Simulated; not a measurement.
## 2H-MoSSe bilayer, 2H (AA'): gap against applied field, fitted and tested on a withheld row

System: 2H-MoSSe bilayer, 2H (AA'), 2 Se, 2 Mo and 2 S in the cell. Cell as run: a = 3.214, b = 3.214, c = 27.458 Å, angles 90.0, 90.0, 120.0°, 6 atoms. From the study “2H-MoSSe bilayer (2H stacking) in a perpendicular field”.

Method: plane-wave DFT, PBE-D3(BJ), built-in PAW; response to a field along the normal, atoms held. The program's warnings: xc potential rough in thin density. Semilocal functionals give gaps that are too small, and excitons are not included. Spin-orbit coupling is left out, which matters for the bands of elements this heavy.

The smaller of the gaps on the path and on the k-mesh, counted as 0 under 0.03 eV.

The table, with one value held back:

| applied field (V/Å) | gap (eV) |
| --- | --- |
| -0.1 | 0.9255 |
| 0 | 0.8710 |
| 0.1 | 0.8114 |
| 0.2 | ? |
| 0.3 | 0.6813 |

**Question.** Choose a law, fit it, and give the withheld gap (applied field = 0.2 V/Å).

**Law.** A field shifts band edges to first order where they sit on different layers and to second order through mixing, so the gap is fitted as a parabola in the field. In symbols, E_g = c0 + c1 F + c2 F², with gap in eV.

**Fit.** Least squares on 4 rows gives c0 = 0.87068, c1 = -0.5699 and c2 = -0.205.

| applied field (V/Å) | computed | fit | computed − fit |
| --- | --- | --- | --- |
| -0.1 | 0.9255 | 0.92562 | -0.00012 |
| 0 | 0.8710 | 0.87068 | 0.00032 |
| 0.1 | 0.8114 | 0.81164 | -0.00024 |
| 0.3 | 0.6813 | 0.68126 | 0.00004 |

The linear term is -0.57 eV per V/Å and the quadratic one -0.205 eV per (V/Å)².

**Prediction.** At applied field = 0.2 V/Å the law predicts 0.74850 eV. The computed value is 0.7479 eV, 0.00060 below the prediction (0.1 % of it). The row lies between fitted rows, so this is an interpolation.

Measured cost of this study's runs, whether or not they are used above (PBE-D3(BJ), MoSeS, 6 atoms, k-mesh 18×18×1, cutoff 420 eV), all on 2 threads of AMD EPYC (Zen 3), shared host:

| run | runs | wall time |
| --- | --- | --- |
| SCF, bands and DOS | 1 | 73 s |
| SCF and bands | 4 | 64 to 71 s each |

[Hosts, paths, dates, database ids (printed as entryN), source tags and the programs' standing remarks are cut or masked in the printed files.]

[Maps of the electrostatic potential energy from the program leave out the sawtooth potential of an applied field or a dipole correction, so their vacuum need not be flat; planar profiles and work functions include it.]
